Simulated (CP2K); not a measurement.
**Near-edge X-ray absorption of 1,3,5-trifluorobenzene by TDDFT**

Wanted: line positions and strengths at the F K edge of 1,3,5-trifluorobenzene.

Method: linear-response TDDFT with core-valence separation, all-electron GAPW, in CP2K 2026.2.

**1. Set-up**

Bond lengths: F1–C2 1.339 Å, C2–C3 1.390 Å, C3–C4 1.390 Å, C4–F5 1.339 Å, C4–C6 1.390 Å, C6–C7 1.390 Å, C7–F8 1.339 Å, C2–C9 1.390 Å, C7–C9 1.390 Å, C3–H10 1.084 Å, C6–H11 1.084 Å, C9–H12 1.084 Å. Angles: F1–C2–C3 119.4°, F1–C2–C9 119.4°, C3–C2–C9 121.1°, C2–C3–C4 118.9°, C2–C3–H10 120.6°, C4–C3–H10 120.6°, C3–C4–F5 119.4°, C3–C4–C6 121.1°, F5–C4–C6 119.4°, C4–C6–C7 118.9°, C4–C6–H11 120.6°, C7–C6–H11 120.6°, C6–C7–F8 119.4°, C6–C7–C9 121.1°.

**2. Relaxing the start structure**

The start structure is a rough guess, built from the bonding pattern.

run.inp reads:

```
&GLOBAL
  PROJECT mol
  RUN_TYPE GEO_OPT
  PRINT_LEVEL LOW
  PREFERRED_DIAG_LIBRARY SCALAPACK
&END GLOBAL
&MOTION
  &GEO_OPT
    OPTIMIZER BFGS
    MAX_ITER 60
    MAX_FORCE 6.0E-4
    MAX_DR 6.0E-3
    RMS_DR 3.0E-3
  &END GEO_OPT
&END MOTION
&FORCE_EVAL
  &DFT
    BASIS_SET_FILE_NAME BASIS_MOLOPT_UZH
    POTENTIAL_FILE_NAME POTENTIAL_UZH
    CHARGE 0
    &MGRID
      CUTOFF 320
      REL_CUTOFF 40
    &END MGRID
    &SCF
      EPS_SCF 1.0E-6
      MAX_SCF 60
    &END SCF
    &XC
      &XC_FUNCTIONAL PBE
      &END XC_FUNCTIONAL
    &END XC
  &END DFT
  &SUBSYS
    &CELL
      ABC 13 13 13
      PERIODIC XYZ
    &END CELL
    &TOPOLOGY
      &CENTER_COORDINATES
      &END CENTER_COORDINATES
    &END TOPOLOGY
    &COORD
      F    -0.126900    2.716600    0.077900
      C    -0.064400    1.379500    0.039500
      C     1.176400    0.753900    0.033400
      C     1.227400   -0.634300   -0.006500
      F     2.417000   -1.249100   -0.012800
      C     0.065200   -1.395500   -0.040000
      C    -1.162900   -0.745200   -0.033000
      F    -2.290100   -1.467500   -0.065100
      C    -1.241600    0.641700    0.006600
      H     2.088700    1.338500    0.059400
      H     0.115800   -2.477700   -0.071000
      H    -2.204400    1.139300    0.011700
    &END COORD
    &KIND F
      BASIS_SET TZV2P-MOLOPT-PBE-GTH-q7
      POTENTIAL GTH-PBE-q7
    &END KIND
    &KIND C
      BASIS_SET TZV2P-MOLOPT-PBE-GTH-q4
      POTENTIAL GTH-PBE-q4
    &END KIND
    &KIND H
      BASIS_SET TZV2P-MOLOPT-PBE-GTH-q1
      POTENTIAL GTH-PBE-q1
    &END KIND
  &END SUBSYS
&END FORCE_EVAL
```

On the command line:

```sh
$ OMP_NUM_THREADS=2 cp2k.psmp -i run.inp -o run.out
```

Numbers of over 12 decimals in the logs are rounded to 6 here.

The program printed:

```text
 [... set-up and first SCF ...]
    15 DIIS/Diag.  0.70E-06    1.5     0.00000054      -108.6202257133 -5.14E-12
  *** SCF run converged in    15 steps ***
  Electronic density on regular grids:        -47.9999976170        0.0000023830
  Core density on regular grids:               47.9999999975       -0.0000000025
  Total charge density on r-space grids:        0.0000023805
  Total charge density g-space grids:           0.0000023805
  Overlap energy of the core charge distribution:               2.66027e-06
[...]
Total charge density on r-space grids:        0.0000066010
  Total charge density g-space grids:           0.0000066010
  Overlap energy of the core charge distribution:               2.47949e-06
  Self energy of the core charge distribution:               -277.269048
  Core Hamiltonian energy:                                     80.726586
  Hartree energy:                                             113.360141
  Exchange-correlation energy:                                -25.440980
  Total energy:                                              -108.623298
 ENERGY| Total FORCE_EVAL ( QS ) energy [hartree]           -108.623298
```

Elapsed: 5.7 min, on 2 threads of Arm Neoverse V1, shared host; peak memory 1.2 GiB; 9.6 min of CPU time.

The optimisation converged. Bond lengths (Å): F1–C2 1.364, C2–C3 1.391, C2–C9 1.396, C3–C4 1.390, C4–F5 1.357, C4–C6 1.390, C6–C7 1.391, C7–F8 1.363, C7–C9 1.396, C–H 1.087.

**3. F K edge, PBEh(45%), aug-cc-pVDZ**

One atom of each bonding pattern is excited: F1 (bonded to C), counted 3 times.

run.inp reads:

```
&GLOBAL
  PROJECT mol
  RUN_TYPE ENERGY
  PRINT_LEVEL LOW
  PREFERRED_DIAG_LIBRARY SCALAPACK
&END GLOBAL
&FORCE_EVAL
  &DFT
    BASIS_SET_FILE_NAME EMSL_BASIS_SETS
    POTENTIAL_FILE_NAME POTENTIAL
    AUTO_BASIS RI_XAS MEDIUM
    CHARGE 0
    &MGRID
      CUTOFF 300
      REL_CUTOFF 50
      NGRIDS 5
    &END MGRID
    &QS
      METHOD GAPW
    &END QS
    &POISSON
      PERIODIC NONE
      PSOLVER WAVELET
    &END POISSON
    &SCF
      SCF_GUESS ATOMIC
      EPS_SCF 1.0E-07
      MAX_SCF 60
    &END SCF
    &XC
      &XC_FUNCTIONAL
        &HYB_GGA_XC_PBEH
          _BETA 0.45
        &END HYB_GGA_XC_PBEH
      &END XC_FUNCTIONAL
      &HF
        FRACTION 0.45
        &MEMORY
          MAX_MEMORY 6000
        &END MEMORY
      &END HF
    &END XC
    &XAS_TDP
      &DONOR_STATES
        DEFINE_EXCITED BY_INDEX
        ATOM_LIST 1
        STATE_TYPES 1s
        N_SEARCH 9
        LOCALIZE
      &END DONOR_STATES
      TAMM_DANCOFF T
      N_EXCITED 30
      GRID F 150 200
      &KERNEL
        RI_REGION 3
        &XC_FUNCTIONAL
          &HYB_GGA_XC_PBEH
            _BETA 0.45
          &END HYB_GGA_XC_PBEH
        &END XC_FUNCTIONAL
        &EXACT_EXCHANGE
          FRACTION 0.45
        &END EXACT_EXCHANGE
      &END KERNEL
    &END XAS_TDP
    &LOCALIZE
    &END LOCALIZE
  &END DFT
  &SUBSYS
    &CELL
      ABC 14 14 14
      PERIODIC NONE
    &END CELL
    &TOPOLOGY
      &CENTER_COORDINATES
      &END CENTER_COORDINATES
    &END TOPOLOGY
    &COORD
      F    -0.115505    2.731315    0.090889
      C    -0.070342    1.368489    0.042853
      C     1.185135    0.769324    0.039537
      C     1.212540   -0.620129   -0.001711
      F     2.419909   -1.240095    0.000796
      C     0.069794   -1.411085   -0.042851
      C    -1.150474   -0.743967   -0.042976
      F    -2.279936   -1.506144   -0.089264
      C    -1.264518    0.646919    0.002731
      H     2.097893    1.358489    0.067865
      H     0.127151   -2.495717   -0.074651
      H    -2.231645    1.142600    0.006782
    &END COORD
    &KIND F
      BASIS_SET aug-cc-pVDZ
      POTENTIAL ALL
    &END KIND
    &KIND C
      BASIS_SET aug-cc-pVDZ
      POTENTIAL ALL
    &END KIND
    &KIND H
      BASIS_SET aug-cc-pVDZ
      POTENTIAL ALL
    &END KIND
  &END SUBSYS
&END FORCE_EVAL
```

The program printed:

```text
[banner, memory and clock lines left out]
 [... set-up lines ...]
 [... banner ...]
 TOTAL NUMBERS AND MAXIMUM NUMBERS
  Total number of            - Atomic kinds:                                   3
                             - Atoms:                                         12
                             - Shell sets:                                    87
                             - Shells:                                        96
                             - Primitive Cartesian functions:                174
                             - Cartesian basis functions:                    252
                             - Spherical basis functions:                    234
  Maximum angular momentum of the orbital basis functions:                     2
 SCF PARAMETERS         Density guess:                                    ATOMIC
                        max_scf:                                              60
                        max_scf_history:                                       0
                        max_diis:                                              4
                        eps_scf:                                        1.00E-07
                        eps_scf_history:                                0.00E+00
                        eps_diis:                                       1.00E-01
                        eps_eigval:                                     1.00E-05
                        level_shift [a.u.]:                             0.000000
                        Mixing method:                           DIRECT_P_MIXING
                        No outer SCF
 Extrapolation method: initial_guess
 Number of electrons:                                                         66
 Number of occupied orbitals:                                                 33
 Number of molecular orbitals:                                                33
 Number of orbital functions:                                                234
 Number of independent orbital functions:                                    234
 SCF WAVEFUNCTION OPTIMIZATION
  Step     Update method      Time    Convergence         Total energy    Change
     1 P_Mix/Diag. 0.40E+00   28.4     2.21695911      -531.9472437394 -5.32E+02
     2 P_Mix/Diag. 0.40E+00    4.8     1.41484297      -530.6983241976  1.25E+00
     3 P_Mix/Diag. 0.40E+00    4.9     0.90140163      -530.1150708416  5.83E-01
     4 P_Mix/Diag. 0.40E+00    4.9     0.57247546      -529.8284162265  2.87E-01
     5 P_Mix/Diag. 0.40E+00    4.9     0.36321226      -529.6799545160  1.48E-01
     6 P_Mix/Diag. 0.40E+00    4.9     0.23032539      -529.5996134772  8.03E-02
     7 P_Mix/Diag. 0.40E+00    4.9     0.15150397      -529.5546620196  4.50E-02
     8 P_Mix/Diag. 0.40E+00    4.9     0.09962458      -529.5289083328  2.58E-02
     9 DIIS/Diag.  0.13E-02    4.9     0.07447038      -529.5139142407  1.50E-02
    10 DIIS/Diag.  0.65E-04    4.9     0.00015710      -529.4921285359  2.18E-02
    11 DIIS/Diag.  0.52E-04    4.9     0.00058641      -529.4921285540 -1.81E-08
    12 DIIS/Diag.  0.66E-04    4.9     0.00020875      -529.4921285722 -1.82E-08
    13 DIIS/Diag.  0.74E-05    4.9     0.00002342      -529.4921285826 -1.04E-08
    14 DIIS/Diag.  0.21E-05    4.9     0.00000633      -529.4921285827 -1.27E-10
    15 DIIS/Diag.  0.13E-05    4.9     0.00000158      -529.4921285828 -1.21E-11
    16 DIIS/Diag.  0.93E-06    4.9     0.00000075      -529.4921285828 -2.27E-13
    17 DIIS/Diag.  0.76E-07    4.9     0.00000023      -529.4921285828 -1.59E-12
    18 DIIS/Diag.  0.52E-07    4.9     0.00000008      -529.4921285828  1.14E-13
  *** SCF run converged in    18 steps ***
  Electronic density on regular grids:        -45.6236655636       20.3763344364
  Core density on regular grids:               66.0000000000        0.0000000000
  Hard and soft densities (Lebedev):         -298.4241465813     -278.0478149815
  Total Rho_soft + Rho1_hard - Rho1_soft      -65.9999971634
  Total charge density (r-space):               0.0000028366
  Total Rho_soft + Rho0_soft (g-space):         0.0000025016
  Overlap energy of the core charge distribution:               1.07925e-05
  Self energy of the core charge distribution:               -492.598071
  Core Hamiltonian energy:                                    -57.030803
  Hartree energy:                                             132.687608
  Exchange-correlation energy:                                -13.173695
  Hartree-Fock Exchange energy:                               -28.031585
  GAPW| Exc from hard and soft atomic rho1:                   -23.286317
  GAPW| local Eh = 1 center integrals:                        -48.059277
  Total energy:                                              -529.492129
  !===========================================================================!
  !                              XAS TDP                                      !
  !    Starting TDDFPT driven X-rays absorption spectroscopy calculations     !
  !===========================================================================!
  # Create and initialize the XAS_TDP environment
 LOCALIZE| The spread relative to a set of orbitals is computed
 LOCALIZE| Orbitals to be localized: Those with index between          1 and        9
 LOCALIZE| Spread defined by the Berry phase operator
 LOCALIZE| Optimal unitary transformation generated by Jacobi algorithm
  XAS_TDP| Reference calculation: Restricted Closed-Shell Kohn-Sham
  XAS_TDP| Tamm-Dancoff Approximation (TDA): On
  XAS_TDP| Transition Dipole Representation: VELOCITY
  XAS_TDP| EPS_PGF_XAS: 1.0E-05 (= EPS_PGF_ORB)
  XAS_TDP| EPS_FILTER: 1.0E-10
  XAS_TDP| Radial Grid(s) Info: Kind,  na,  nr
                                   F, 150, 200
  XAS_TDP| RI Region's Radius:  3.00 Ang
  XAS_TDP| XC Kernel Functional(s) used for the kernel:
 [... set-up lines ...]
  XAS_TDP| Exact Exchange Kernel: Yes
  EXACT_EXCHANGE| Scale: 0.450
  EXACT_EXCHANGE| Potential : Coulomb
  EXACT_EXCHANGE| EPS_SCREENING: 1.0E-08
  XAS_TDP| Overlap matrix occupation:  1.00
  # Localizing core orbitals for better identification
    Spread Functional     sum_in -w_i ln(|z_in|^2)    sum_in w_i(1-|z_in|^2)
                          sum_in w_i(1-|z_in|^2)/n
    Initial Spread (Berry) :                 0.8402022410        0.8393071536
                                             0.0932563504
    Localization by iterative Jacobi rotation
    Localization  for spin   1 converged in      2 iterations
    Spread Functional     sum_in -w_i ln(|z_in|^2)    sum_in w_i(1-|z_in|^2)
                          sum_in w_i(1-|z_in|^2)/n
    Total Spread (Berry) :                   0.7160222290        0.7154267688
                                             0.0794918632
  # Diagonalize localized MOs wrt the KS matrix in the subspace of each excited
    atom for better donor state identification.
  # Assign the relevant subset of the    9  lowest energy MOs to excited atoms
                    Associated    Associated        Distance to   MO spread (Ang^2)
  Spin  MO index    atom index     atom kind    MO center (Ang)   -w_i ln(|z_ij|^2)
     1         3             1             F          7.495E-05           1.171E-02
  # Integrating the xc kernel on the atomic grids ...
      Excited atom, natoms in RI_REGION:
                 1                    6
  # Computing the RI 3-center Coulomb integrals ...
  # Computing the RI 3-center Exchange integrals for batch    1(/   1) of 1 atoms of kind: F
  # Start of calculations for donor state of type 1s for atom   1 of kind F
    The following localized MO(s) have been associated with the donor state(s)
    based on the overlap with the components of a minimal STO basis:
                                             Spin   MO index     overlap(sum)
                                                1          3          0.99729
    The next best overlap for spin 1 is 0.00000 for MO with index    1
    Mulliken population analysis retricted to the associated MO(s) yields:
                                                  Spin  MO index     charge
                                                     1         3      0.998
    Calculations done:
    First singlet XAS excitation energy (eV):                683.325294
  !===========================================================================!
  !     End of TDDFPT driven X-rays absorption spectroscopy calculations      !
  !===========================================================================!
 ENERGY| Total FORCE_EVAL ( QS ) energy [hartree]           -529.492129
```

Run time: 2 min. Hardware: 2 threads; peak memory 2.9 GiB; 3.5 min of CPU time.

234 basis functions. The leading line of an atom is its first one with 35 % of the strongest within 2.5 eV of its lowest line over the strength cut. The first lines with a strength over 0.0015, states within 0.01 eV together:

```csv
atom,energy (eV),states,"strength, one atom"
"F1 (bonded to C), 3 alike",683.33,1,0.0079
,683.52,1,0.0318
,685.05,1,0.0048
,685.81,1,0.0015
,686.50,1,0.0017
,687.18,1,0.0038
,687.69,1,0.0019
```

On this uncorrected scale the thresholds (GW2X ionisation energy less its shift, from the run below) lie at F1 686.7 eV; lines above them are discretised continuum.

Broadened with Gaussians of full width 0.5 eV, alike atoms added (oscillator strength per eV; rows of zeros left out):

```csv
E (eV),sum
682.75,0.001
683.00,0.023
683.25,0.122
683.50,0.209
683.75,0.106
684.00,0.014
684.25,0.001
684.50,0.001
684.75,0.010
685.00,0.026
685.25,0.017
685.50,0.006
685.75,0.009
686.00,0.008
686.25,0.007
686.50,0.014
686.75,0.017
687.00,0.021
687.25,0.024
687.50,0.022
687.75,0.029
688.00,0.026
688.25,0.014
688.50,0.006
688.75,0.003
689.00,0.003
689.25,0.005
689.50,0.008
689.75,0.008
690.00,0.008
690.25,0.028
690.50,0.053
690.75,0.056
691.00,0.029
```

**4. GW2X correction, F K edge**

Changed: GW2X switched on. The orbitals of the earlier run with this functional and basis are copied in, so most of the SCF is skipped.

run.inp: that of step 3 with these lines changed.

```diff
@@ -25,3 +25,3 @@
     &SCF
-      SCF_GUESS ATOMIC
+      SCF_GUESS RESTART
       EPS_SCF 1.0E-07
@@ -64,2 +64,4 @@
       &END KERNEL
+      &GW2X
+      &END GW2X
     &END XAS_TDP
```

The program printed:

```text
 [... SCF ...]
 Total energy:                                              -529.492129
 [...]
  # Start of calculations for donor state of type 1s for atom   1 of kind F
    The following localized MO(s) have been associated with the donor state(s)
    based on the overlap with the components of a minimal STO basis:
                                             Spin   MO index     overlap(sum)
                                                1          3          0.99729
    The next best overlap for spin 1 is 0.00000 for MO with index    1
    Mulliken population analysis retricted to the associated MO(s) yields:
                                                  Spin  MO index     charge
                                                     1         3      0.998
    - GW2X correction for donor MO with spin  1 and MO index    3:
                             iteration                convergence (eV)
                                     1                       19.048335
                                     2                        4.882743
                                     3                        0.110389
                                     4                        0.000047
      Final GW2X shift for this donor MO (eV):   6.248251
    Calculations done:
    First singlet XAS excitation energy (eV):                689.573545
    Ionization potentials for XPS (GW2X):                    692.955447
  !===========================================================================!
  !     End of TDDFPT driven X-rays absorption spectroscopy calculations      !
  !===========================================================================!
 ENERGY| Total FORCE_EVAL ( QS ) energy [hartree]           -527.292943
```

It took 40 s on 2 threads; peak memory 3.1 GiB.

The closing ENERGY line (-527.293 Ha) differs from the SCF total energy (-529.492 Ha); it is printed after the GW2X step and isn't used here.

Against PBEh(45%) in aug-cc-pVDZ, the leading line moves by +6.25 eV, to 689.77 eV.

```csv
atom,GW2X shift (eV),core ionisation energy (eV),leading line (eV),term value (eV)
F1,6.25,692.96,689.77,3.19
```

**5. Another functional, F K edge**

Changed: functional from PBEh(45%) to PBE0.

run.inp: that of step 3 with these lines changed.

```diff
@@ -32,3 +32,2 @@
         &HYB_GGA_XC_PBEH
-          _BETA 0.45
         &END HYB_GGA_XC_PBEH
@@ -36,3 +35,3 @@
       &HF
-        FRACTION 0.45
+        FRACTION 0.25
         &MEMORY
@@ -57,3 +56,2 @@
           &HYB_GGA_XC_PBEH
-            _BETA 0.45
           &END HYB_GGA_XC_PBEH
@@ -61,3 +59,3 @@
         &EXACT_EXCHANGE
-          FRACTION 0.45
+          FRACTION 0.25
         &END EXACT_EXCHANGE
```

The program printed:

```text
 [... SCF ...]
 Total energy:                                              -529.475151
 [...]
  # Start of calculations for donor state of type 1s for atom   1 of kind F
    The following localized MO(s) have been associated with the donor state(s)
    based on the overlap with the components of a minimal STO basis:
                                             Spin   MO index     overlap(sum)
                                                1          3          0.99688
    The next best overlap for spin 1 is 0.00000 for MO with index    1
    Mulliken population analysis retricted to the associated MO(s) yields:
                                                  Spin  MO index     charge
                                                     1         3      0.997
    Calculations done:
    First singlet XAS excitation energy (eV):                673.024059
  !===========================================================================!
  !     End of TDDFPT driven X-rays absorption spectroscopy calculations      !
  !===========================================================================!
 ENERGY| Total FORCE_EVAL ( QS ) energy [hartree]           -529.475151
```

Wall time 1.8 min (2 threads); peak memory 2.9 GiB; 3.2 min of CPU time.

For F1 the rule picks another line of the list in the two runs, so no shift is given.

(Continued in part 2 of 2.)

[Banner, clock and machine lines of the logs are left out without a mark of their own.]

[Logs are printed without paths, hosts, clocks, repeated set-up lines and the standing remarks that a program may print on its own settings, such as how far it seeks lower states.]

[Hosts, paths, dates, database ids (printed as entryN), source tags and the programs' standing remarks are cut or masked in the printed files.]
